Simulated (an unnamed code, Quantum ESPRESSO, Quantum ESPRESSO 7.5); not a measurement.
# 1T-CaBr2, 1 layer: response to a perpendicular field

Wanted: polarisability and gap of 1T-CaBr2, 1 layer against a perpendicular field.

Method: plane-wave DFT, PBE, GBRV ultrasoft pseudopotentials (geometry and cross-check by the unnamed code with PAW datasets; geometry under PBE), in Quantum ESPRESSO 7.5.

Most raw output is cut from this account.

## (1) The starting structure

The cell holds 3 atoms: 2 Br and 1 Ca. Cell: a = 4.270 Å, b = 4.270 Å, c = 20.024 Å, α = 90.0°, β = 90.0°, γ = 120.0°. It derives from CaBr2. Vacuum lies along c.

This sheet is a model structure: its symmetry is held, and its stability is not tested here.

## (2) Geometry from the unnamed code

A relaxation in the unnamed code fixes the structure of this slab for the runs on it.

input.yaml reads:

```yaml
crystal:
  lattice:
    - [4.27, 0.0, 0.0]
    - [-2.135, 3.6979284742, 0.0]
    - [0.0, 0.0, 20.0239250432]
  atoms:
    - { symbol: Br, position: [0.6666666667, 0.3333333333, 0.4244922003] }
    - { symbol: Ca, position: [0.0, 0.0, 0.5] }
    - { symbol: Br, position: [0.3333333333, 0.6666666667, 0.5755077997] }
kpoints:
  mp_grid: { grid: [6, 6, 1] }
hamiltonian:
  xc: pbe
scf:
  occupations: { method: fermi_dirac, width: 0.05 }
  convergence: { dr2_threshold: 1.0e-08 }
efield:
  axis: 3
  dipole_correction: true
  ramp_position: 0.97
  ramp_width: 0.04
relax:
  f_tol: 0.01
  cell: { fix: [c, alpha, beta] }
output:
  write_potential: true
  write_density: true
  volumetric_format: npy
```

Command:

```console
dft run input.yaml --threads 4 --pin off --max-ram 8192MiB --backend cpu --events-out ev --progress --plain --runs-dir out
```

The job ended after 3.4 s (4 threads of Arm Neoverse V2, shared host; peak memory 0.39 GiB; 12 s of CPU time).

The steps of the relaxation:

```
step  energy less that of the first step (eV)  largest force component (eV/Å)  pressure (GPa)  volume (Å³)
   1                                   0.0000                          0.2252            0.32       316.18
   2                                  -0.0085                          0.1217           -0.11       315.93
   3                                  -0.0127                          0.0022            0.02       317.21
  4*                                  -0.0127                          0.0022            0.02       317.21
```

Relaxation steps marked * repeat the geometry before them on a plane-wave basis chosen anew for their cell, so energy and pressure can jump there.

Forces are held to the 6 operations that the run works with; a distortion that breaks them can't arise in this run.

```
cell as run  before  after  change
      a (Å)   4.270  4.277  +0.2 %
      b (Å)   4.270  4.277  +0.2 %
```

The atoms that moved most (Å, along periodic axes as changes of fractional coordinates times the final cell, across vacuum about the mean position):

```
atom     dx     dy      dz  length
 Br1  0.000  0.000  -0.053   0.053
 Br3  0.000  0.000   0.053   0.053
```

Final coordinates:

```xyz
3
Lattice="4.2769 0.0000 0.0000 -2.1385 3.7039 0.0000 0.0000 0.0000 20.0239" Properties=species:S:1:pos:R:3
Br    2.1385    1.2346    8.4472
Ca    0.0000    0.0000   10.0120
Br    0.0000    2.4693   11.5768
```

This step gave:

| Item | Value |
| --- | --- |
| free energy | -7389.4243 eV |
| Fermi energy | -2.153 eV |
| gap by band count | 5.023 eV |
| symmetry operations | 6 |
| dipole along the normal | 2.82e-7 e·Å |
| vacuum level at the upper face over a Fermi level inside the gap | 5.073 eV |
| vacuum level at the lower face over a Fermi level inside the gap | 5.073 eV |

## (3) Ground state: no field

The zero-field run is the reference. tefield and dipfield are on already, so that all runs share k-points and boundary.

Level of this step: plane-wave DFT, PBE, GBRV ultrasoft pseudopotentials (Quantum ESPRESSO 7.5).

f0.in reads:

```
&control
  prefix = 'f0'
  outdir = './out'
  pseudo_dir = './pseudo'
  calculation = 'scf'
  tprnfor = .true.
  tefield = .true.
  dipfield = .true.
/
&system
  ibrav = 0
  nat = 3
  ntyp = 2
  ecutwfc = 40
  ecutrho = 200
  occupations = 'smearing'
  smearing = 'fd'
  degauss = 0.004
  edir = 3
  emaxpos = 0.97
  eopreg = 0.04
  eamp = 0.0
/
&electrons
  conv_thr = 1e-09
  mixing_beta = 0.4
  electron_maxstep = 120
  mixing_mode = 'plain'
/
ATOMIC_SPECIES
  Br  79.9040  br_pbe_v1.4.uspp.F.UPF
  Ca  40.0780  ca_pbe_v1.uspp.F.UPF
CELL_PARAMETERS angstrom
  4.27691347876075 0.00000000000000 -0.00000000000000
  -2.13845673938037 3.70391572239488 0.00000000000000
  -0.00000000000000 0.00000000000000 20.02392504320000
ATOMIC_POSITIONS crystal
  Br  0.666666666667 0.333333333333 0.421853319382
  Ca  0.000000000000 0.000000000000 0.500000015574
  Br  0.333333333333 0.666666666667 0.578146665044
K_POINTS automatic
  6 6 1 0 0 0
```

Command:

```console
OMP_NUM_THREADS=1 mpirun -n 4 pw.x -nk 2 -in f0.in > f0.out
```

This step gave:

* free energy: -2300.3811 eV
* Fermi energy: -2.757 eV
* dipole along the normal: 0 e·Å
* valence top, on the run's zero: -4.688 eV
* conduction bottom, on the run's zero: 0.3378 eV
* gap by band count: 5.025 eV

The run needed 10 iterations to bring the estimated error under 1e-09 Ry.

## (4) Electrostatic potential

plot_num = 11 writes the bare and Hartree potential. It leaves out exchange and correlation, which fade slowly, so it flattens close to the surface.

f0.pot.in reads:

```
&inputpp
  prefix = 'f0'
  outdir = './out'
  filplot = 'f0.pot.dat'
  plot_num = 11
/
```

Command:

```console
OMP_NUM_THREADS=1 mpirun -n 4 pp.x -in f0.pot.in > f0.pot.out
```

This step gave:

```
slope of the potential above                                          : 1.75e-5 eV/Å
upper vacuum line continued to the top atoms, over the valence top    : 7.615 eV
slope of the potential below                                          : -9.80e-6 eV/Å
lower vacuum line continued to the bottom atoms, over the valence top : 7.615 eV
vacuum level at the upper face over the valence top of the mesh       : 7.615 eV
vacuum level at the lower face over the valence top of the mesh       : 7.615 eV
```

The vacuum is flat to 0.1 meV/Å, so its level is well defined. Inside the slab the curve depends on the local part of the pseudopotentials; only the vacuum level has a meaning of its own.

## (5) Band structure: no field

A bands run reads the converged density and follows the path given under K_POINTS.

f0.bands.in is the input of step 3 with these lines changed:

```diff
@@ -1,7 +1,6 @@
 &control
-  prefix = 'f0'
+  prefix = 'f0.bands'
   outdir = './out'
   pseudo_dir = './pseudo'
-  calculation = 'scf'
-  tprnfor = .true.
+  calculation = 'bands'
   tefield = .true.
@@ -22,8 +21,9 @@
   eamp = 0.0
+  nbnd = 18
 /
 &electrons
-  conv_thr = 1e-09
+  conv_thr = 1e-07
   mixing_beta = 0.4
   electron_maxstep = 120
-  mixing_mode = 'plain'
+  mixing_mode = 'local-TF'
 /
@@ -40,3 +40,7 @@
   Br  0.333333333333 0.666666666667 0.578146665044
-K_POINTS automatic
-  6 6 1 0 0 0
+K_POINTS crystal_b
+4
+  0.0000000000 0.0000000000 0.0000000000 14
+  0.5000000000 0.0000000000 0.0000000000 14
+  0.3333333333 0.3333333333 0.0000000000 14
+  0.0000000000 0.0000000000 0.0000000000 1
```

Command:

```console
cp -r out/f0.save out/f0.bands.save
cp out/f0.xml out/f0.bands.xml
OMP_NUM_THREADS=1 mpirun -n 4 pw.x -nk 4 -in f0.bands.in > f0.bands.out
```

Numbers from this step:

* valence top, on the run's zero: -4.687 eV
* conduction bottom, on the run's zero: 0.3376 eV

Band numbers count within the set of bands kept for display. The electronic bands at the labelled points (eV, zero at the highest filled level of the SCF mesh; v1 is the highest filled band, c1 the lowest empty one):

```
  point     v4     v3     v2     v1    c1    c2    c3    c4
      Γ  -0.70  -0.12   0.00   0.00  5.28  5.73  5.73  6.17
halfway  -0.70  -0.68  -0.26  -0.03  5.31  6.24  6.28  6.41
      M  -0.59  -0.57  -0.47  -0.46  5.03  6.58  6.74  7.28
halfway  -0.90  -0.66  -0.48  -0.43  5.40  6.42  6.48  7.13
      K  -1.34  -0.72  -0.46  -0.46  6.00  6.18  6.18  7.20
halfway  -0.78  -0.73  -0.37  -0.06  5.61  5.80  6.58  6.61
      Γ  -0.70  -0.12   0.00   0.00  5.28  5.73  5.73  6.17
```

Along this path the valence top lies between K and Γ and the conduction bottom at M.

## (6) Self-consistent run: field 0.1 V/Å

eamp is the field in Hartree atomic units (1 a.u. = 51.42 V/Å). With dipfield on, it is the field in the vacuum beside an isolated sheet. The run starts from the density of the one before.

f1.in is the input of step 3 with these lines changed:

```diff
@@ -1,3 +1,3 @@
 &control
-  prefix = 'f0'
+  prefix = 'f1'
   outdir = './out'
@@ -21,3 +21,3 @@
   eopreg = 0.04
-  eamp = 0.0
+  eamp = 0.00194469
 /
@@ -28,2 +28,3 @@
   mixing_mode = 'plain'
+  startingpot = 'file'
 /
```

Command:

```console
cp -r out/f0.save out/f1.save
OMP_NUM_THREADS=1 mpirun -n 4 pw.x -nk 2 -in f1.in > f1.out
```

Read from the output:

```
free energy                          : -2300.3830 eV
Fermi energy                         : -2.749 eV
dipole along the normal              : 0.03691 e·Å
valence top, on the run's zero       : -4.671 eV
conduction bottom, on the run's zero : 0.3530 eV
gap by band count                    : 5.024 eV
```

The dipole goes from 0.0000 to 0.0369 e Å, 0.3691 e Å per V/Å.

## (7) Electrostatic potential

f1.pot.in reads:

```
&inputpp
  prefix = 'f1'
  outdir = './out'
  filplot = 'f1.pot.dat'
  plot_num = 11
/
```

Command:

```console
OMP_NUM_THREADS=1 mpirun -n 4 pp.x -in f1.pot.in > f1.pot.out
```

This step gave:

| Quantity | Value |
| --- | --- |
| slope of the potential above | 0.1000 eV/Å |
| upper vacuum line continued to the top atoms, over the valence top | 7.559 eV |
| slope of the potential below | 0.09999 eV/Å |
| lower vacuum line continued to the bottom atoms, over the valence top | 7.668 eV |

The slope in the vacuum is 0.100 eV/Å for an applied 0.10 V/Å, as it should be.

## (8) SCF with pw.x: field 0.2 V/Å

f2.in is the input of step 6 with these lines changed:

```diff
@@ -1,3 +1,3 @@
 &control
-  prefix = 'f1'
+  prefix = 'f2'
   outdir = './out'
@@ -21,3 +21,3 @@
   eopreg = 0.04
-  eamp = 0.00194469
+  eamp = 0.00388938
 /
```

Command:

```console
cp -r out/f0.save out/f2.save
OMP_NUM_THREADS=1 mpirun -n 4 pw.x -nk 2 -in f2.in > f2.out
```

Numbers from this step:

```
free energy                          : -2300.3885 eV
Fermi energy                         : -2.751 eV
dipole along the normal              : 0.07395 e·Å
valence top, on the run's zero       : -4.650 eV
conduction bottom, on the run's zero : 0.3673 eV
gap by band count                    : 5.018 eV
```

The dipole goes from 0.0000 to 0.0740 e Å, 0.3698 e Å per V/Å.

## (9) Electrostatic potential

f2.pot.in reads:

```
&inputpp
  prefix = 'f2'
  outdir = './out'
  filplot = 'f2.pot.dat'
  plot_num = 11
/
```

Command:

```console
OMP_NUM_THREADS=1 mpirun -n 4 pp.x -in f2.pot.in > f2.pot.out
```

Read from the output:

```
slope of the potential above                                          : 0.2000 eV/Å
upper vacuum line continued to the top atoms, over the valence top    : 7.500 eV
slope of the potential below                                          : 0.2000 eV/Å
lower vacuum line continued to the bottom atoms, over the valence top : 7.719 eV
```

The slope in the vacuum is 0.200 eV/Å for an applied 0.20 V/Å, as it should be.

## (10) Bands along a path: field 0.2 V/Å

f2.bands.in is the input of step 5 with these lines changed:

```diff
@@ -1,3 +1,3 @@
 &control
-  prefix = 'f0.bands'
+  prefix = 'f2.bands'
   outdir = './out'
@@ -20,3 +20,3 @@
   eopreg = 0.04
-  eamp = 0.0
+  eamp = 0.00388938
   nbnd = 18
```

Command:

```console
cp -r out/f2.save out/f2.bands.save
cp out/f2.xml out/f2.bands.xml
OMP_NUM_THREADS=1 mpirun -n 4 pw.x -nk 4 -in f2.bands.in > f2.bands.out
```

Band numbers count within the set of bands kept for display. Electronic bands along the path, in eV, zero at the highest filled level of the SCF mesh; v1 is the highest filled band, c1 the lowest empty one:

```
  point     v4     v3     v2     v1    c1    c2    c3    c4
      Γ  -0.71  -0.12   0.00   0.00  5.25  5.72  5.72  6.12
halfway  -0.70  -0.70  -0.25  -0.03  5.30  6.24  6.27  6.36
      M  -0.66  -0.52  -0.51  -0.42  5.02  6.57  6.73  7.24
halfway  -0.93  -0.64  -0.51  -0.40  5.39  6.42  6.47  7.12
      K  -1.31  -0.72  -0.52  -0.41  6.00  6.17  6.18  7.18
halfway  -0.80  -0.73  -0.36  -0.06  5.60  5.80  6.52  6.58
      Γ  -0.71  -0.12   0.00   0.00  5.25  5.72  5.72  6.12
```

Upper empty bands that drop with the field can be states of the vacuum, held by the sawtooth; they depend on the cell's width.

Along this path the valence top lies at Γ and the conduction bottom at M.

## (11) SCF with pw.x: field 0.3 V/Å

f3.in is the input of step 8 with these lines changed:

```diff
@@ -1,3 +1,3 @@
 &control
-  prefix = 'f2'
+  prefix = 'f3'
   outdir = './out'
@@ -21,3 +21,3 @@
   eopreg = 0.04
-  eamp = 0.00388938
+  eamp = 0.00583407
 /
```

Command:

```console
cp -r out/f0.save out/f3.save
OMP_NUM_THREADS=1 mpirun -n 4 pw.x -nk 2 -in f3.in > f3.out
```

Read from the output:

| Property | Result |
| --- | --- |
| free energy | -2300.3978 eV |
| Fermi energy | -2.763 eV |
| dipole along the normal | 0.1109 e·Å |
| valence top, on the run's zero | -4.628 eV |
| conduction bottom, on the run's zero | 0.3806 eV |
| gap by band count | 5.008 eV |

The dipole goes from 0.0000 to 0.1109 e Å, 0.3698 e Å per V/Å.

## (12) Potential by pp.x

f3.pot.in reads:

```
&inputpp
  prefix = 'f3'
  outdir = './out'
  filplot = 'f3.pot.dat'
  plot_num = 11
/
```

Command:

```console
OMP_NUM_THREADS=1 mpirun -n 4 pp.x -in f3.pot.in > f3.pot.out
```

Read from the output:

```
slope of the potential above                                          : 0.3000 eV/Å
upper vacuum line continued to the top atoms, over the valence top    : 7.439 eV
slope of the potential below                                          : 0.3000 eV/Å
lower vacuum line continued to the bottom atoms, over the valence top : 7.768 eV
```

The slope in the vacuum is 0.300 eV/Å for an applied 0.30 V/Å, as it should be.

Each curve counts from the valence top of its own run.

The potential energy (potential at 0 V/Å) oscillates, so the rows of the table below give means over windows of 1 Å about each position, cut where the curve ends. Its maxima inside the range that stand out by 2 % of the span (Å: eV): 8.5: 8.73, 11.6: 8.73. Its minima: 7.9: 2.75, 10.0: -6.09, 12.1: 2.75.

The runs together. Potential energy against z; means over each step:

```
z (Å)  potential at 0 V/Å (eV)  potential at 0.1 V/Å (eV)  potential at 0.2 V/Å (eV)  potential at 0.3 V/Å (eV)
    0                     7.61                       6.93                       6.25                       5.56
    1                     7.61                       6.92                       6.23                       5.53
    2                     7.61                       7.02                       6.43                       5.83
    3                     7.61                       7.12                       6.63                       6.13
    4                     7.61                       7.22                       6.83                       6.43
    5                     7.61                       7.32                       7.03                       6.73
    6                     7.59                       7.40                       7.20                       7.01
    7                     7.05                       6.95                       6.84                       6.73
    8                     5.39                       5.33                       5.28                       5.22
    9                     1.83                       1.80                       1.76                       1.73
   10                    -4.44                      -4.44                      -4.45                      -4.46
   11                     1.58                       1.61                       1.63                       1.65
   12                     5.45                       5.49                       5.54                       5.58
   13                     7.01                       7.11                       7.20                       7.29
   14                     7.59                       7.78                       7.96                       8.14
   15                     7.61                       7.90                       8.18                       8.47
   16                     7.61                       8.00                       8.38                       8.77
   17                     7.61                       8.10                       8.58                       9.07
   18                     7.61                       8.20                       8.78                       9.37
   19                     7.61                       8.29                       8.96                       9.63
```

## (13) Band structure: field 0.3 V/Å

f3.bands.in is the input of step 10 with these lines changed:

```diff
@@ -1,3 +1,3 @@
 &control
-  prefix = 'f2.bands'
+  prefix = 'f3.bands'
   outdir = './out'
@@ -20,3 +20,3 @@
   eopreg = 0.04
-  eamp = 0.00388938
+  eamp = 0.00583407
   nbnd = 18
```

Command:

```console
cp -r out/f3.save out/f3.bands.save
cp out/f3.xml out/f3.bands.xml
OMP_NUM_THREADS=1 mpirun -n 4 pw.x -nk 4 -in f3.bands.in > f3.bands.out
```

This step gave:

* conduction bottom, on the run's zero: 0.3804 eV

Band numbers count within the set of bands kept for display. Electronic bands along the path, in eV, zero at the highest filled level of the SCF mesh; v1 is the highest filled band, c1 the lowest empty one:

```
  point     v4     v3     v2     v1    c1    c2    c3    c4
      Γ  -0.73  -0.13   0.00   0.00  5.22  5.71  5.71  5.99
halfway  -0.72  -0.69  -0.25  -0.04  5.29  6.23  6.24  6.30
      M  -0.70  -0.56  -0.48  -0.39  5.01  6.56  6.72  7.20
halfway  -0.96  -0.63  -0.54  -0.38  5.39  6.41  6.46  7.11
      K  -1.30  -0.72  -0.55  -0.39  5.99  6.16  6.17  7.16
halfway  -0.82  -0.73  -0.36  -0.06  5.59  5.79  6.44  6.57
      Γ  -0.73  -0.13   0.00   0.00  5.22  5.71  5.71  5.99
```

Upper empty bands that drop with the field can be states of the vacuum, held by the sawtooth; they depend on the cell's width.

Along this path the valence top lies at Γ and the conduction bottom at M.

## (14) Valence density

plot_num = 0 writes the valence density.

f0.rho.in reads:

```
&inputpp
  prefix = 'f0'
  outdir = './out'
  filplot = 'f0.rho.dat'
  plot_num = 0
/
```

Command:

```console
OMP_NUM_THREADS=1 mpirun -n 4 pp.x -in f0.rho.in > f0.rho.out
```

This step gave:

| Item | Value |
| --- | --- |
| electrons by integration | 24.00 e |

The valence density, planar mean oscillates, so the rows of the table below give means over windows of 1 Å about each position, cut where the curve ends. Its maxima inside the range that stand out by 2 % of the span (Å: e/Å³): 8.5: 0.294, 10.0: 0.512, 11.6: 0.294. Its minima: 9.2: 0.248, 10.8: 0.248.

Mean over planes. The valence density, planar mean by z; means over each step:

```
z (Å)  valence density, planar mean (e/Å³)
    4                               2.3e-6
    5                               5.5e-5
    6                              0.00131
    7                               0.0308
    8                                0.217
    9                                0.272
   10                                0.465
   11                                0.273
   12                                0.221
   13                               0.0331
   14                              0.00141
   15                               5.9e-5
   16                               2.5e-6
```

Valence density in the ca plane at fractional y = 0.000, with atoms of Ca within 0.2 Å of it. It is the smooth field of the valence electrons, not physical close to the nuclei.

Ten steps, logarithmic in the rise over the least value, from '0' (0.0 e/Å³) to '9' (4.3 e/Å³), each cell a mean:
```
00000000000000000000126999841000000000000000
00000000000000000001124787531100000000000000
00000000000000000012222344322211000000000000
00000000000000000123332222233321000000000000
00000000000000000123333212234332100000000000
00000000000000000123433212234432100000000000
00000000000000000123332212233321000000000000
00000000000000000112222222222221000000000000
00000000000000000011123566421110000000000000
00000000000000000000125899731100000000000000
00000000000000000000137999841000000000000000
```
Columns run along c (16.0 Å, from fractional 0.06 to 0.86 of the cell), rows up along a (4.3 Å). Atoms in or near the plane, at fractional coordinates: Ca at (0.50, 0.00).

The density integrates to 24.000 electrons, as the 24 of the input ask.

## (15) Valence density

f2.rho.in reads:

```
&inputpp
  prefix = 'f2'
  outdir = './out'
  filplot = 'f2.rho.dat'
  plot_num = 0
/
```

Command:

```console
OMP_NUM_THREADS=1 mpirun -n 4 pp.x -in f2.rho.in > f2.rho.out
```

(Continued in part 2 of 2.)

[Logs are printed without paths, hosts, clocks, repeated set-up lines and the standing remarks that a program may print on its own settings, such as how far it seeks lower states.]

[Hosts, paths, dates, database ids (printed as entryN), source tags and the programs' standing remarks are cut or masked in the printed files.]

[Maps of the electrostatic potential energy from the unnamed code leave out the sawtooth potential of an applied field or a dipole correction, so their vacuum need not be flat; planar profiles and work functions include it.]
